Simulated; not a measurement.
## Random alloy of the diamond Si-Ge line, x = 0.25 (64 atoms): a reference run and its variants

The cell holds 64 atoms: 48 Si and 16 Ge. Cell: a = 11.084 Å, b = 11.084 Å, c = 11.084 Å, α = 90.0°, β = 90.0°, γ = 90.0°. It derives from Si (diamond Si-Ge) and Ge, repeated 2×2×2. Diamond Si-Ge: 64 atoms, 16 of 64 Si sites given to Ge at random, cell and internal coordinates interpolated linearly between the end members (Vegard's rule); not relaxed, displaced by a Gaussian of 0.02 Å. Lattice constants are starting values near those of PBE.

Geometry: as built.

Reference run: Kohn-Sham DFT, PBE, PAW (set soft_2), plane waves, cutoff 750 eV, Γ point, fixed occupations.

- r.m.s. force component: 0.3637 eV/Å
- gap (highest filled to lowest empty level): 0.6161 eV
- SCF cycles: 8
- time: 24 s on 4 threads of Arm Neoverse V1, shared host

Q: Estimate how much each variant changes the results, and its time and memory.
- support functions medium
- support functions low
- support functions high
- support functions medium, radius 4.02 Å
- support functions medium, radius 4.35 Å
- support functions medium, radius 4.64 Å
- support functions medium, radius 4.97 Å
- support functions medium, radius 5.59 Å
- support functions medium, radius 6.21 Å

Each row is set against the run with plane waves at 750 eV (Kohn-Sham DFT, PBE, PAW (set soft_2), plane waves; r.m.s. force component 0.364 eV/Å). Energies are set beside the reference only for runs with its functional, potentials and electron count. Times are for 4 threads of Arm Neoverse V1, shared host.

| run | Δ force, r.m.s. (meV/Å) | share of r.m.s. force (%) | Δ energy (meV/atom) | Δ gap (eV) | cycles | time | host memory (GiB) |
| --- | --- | --- | --- | --- | --- | --- | --- |
| reference | - | - | - | - | 8 | 24 s | 2.8 |
| support functions medium | 0.096 | 0.0265 | -0.0614 | 0 | 13 | 100 s | 2.9 |
| support functions low | 0.117 | 0.0321 | -0.0613 | 0 | 10 | 79 s | 2.9 |
| support functions high | 0.016 | 0.0045 | -0.0645 | 0 | 15 | 3.5 min | 4.6 |
| support functions medium, radius 4.02 Å | 0.125 | 0.0344 | -0.0614 | -1.0e-4 | 13 | 91 s | 2.7 |
| support functions medium, radius 4.35 Å | 0.067 | 0.0184 | -0.0615 | 0 | 13 | 1.8 min | 3.1 |
| support functions medium, radius 4.64 Å | 0.046 | 0.0126 | -0.0615 | 0 | 13 | 2.3 min | 3.5 |
| support functions medium, radius 4.97 Å | 0.039 | 0.0107 | -0.0615 | 0 | 13 | 2.8 min | 4.0 |
| support functions medium, radius 5.59 Å | 0.038 | 0.0105 | -0.0615 | 0 | 13 | 4.7 min | 5.1 |
| support functions medium, radius 6.21 Å | 0.039 | 0.0108 | -0.0615 | 0 | 12 | 6.7 min | 6.3 |

Among numerical settings the force difference runs from 0.016 meV/Å (support functions high) to 0.12 meV/Å (support functions medium, radius 4.02 Å). At 64 atoms the fastest of the runs at a preset level, support functions low, takes 3.2 times the time of plane waves, in 10 SCF cycles against 8. Differences between support functions and plane waves include what basis error the plane-wave run still has. As the radius goes from 4.02 to 6.21 Å, the force difference goes from 0.12 to 0.039 meV/Å (not steadily; the least is 0.038 at 5.59 Å), and the time from 91 s to 6.7 min. 

[Hosts, paths, dates, database ids (printed as entryN), source tags and the programs' standing remarks are cut or masked in the printed files.]
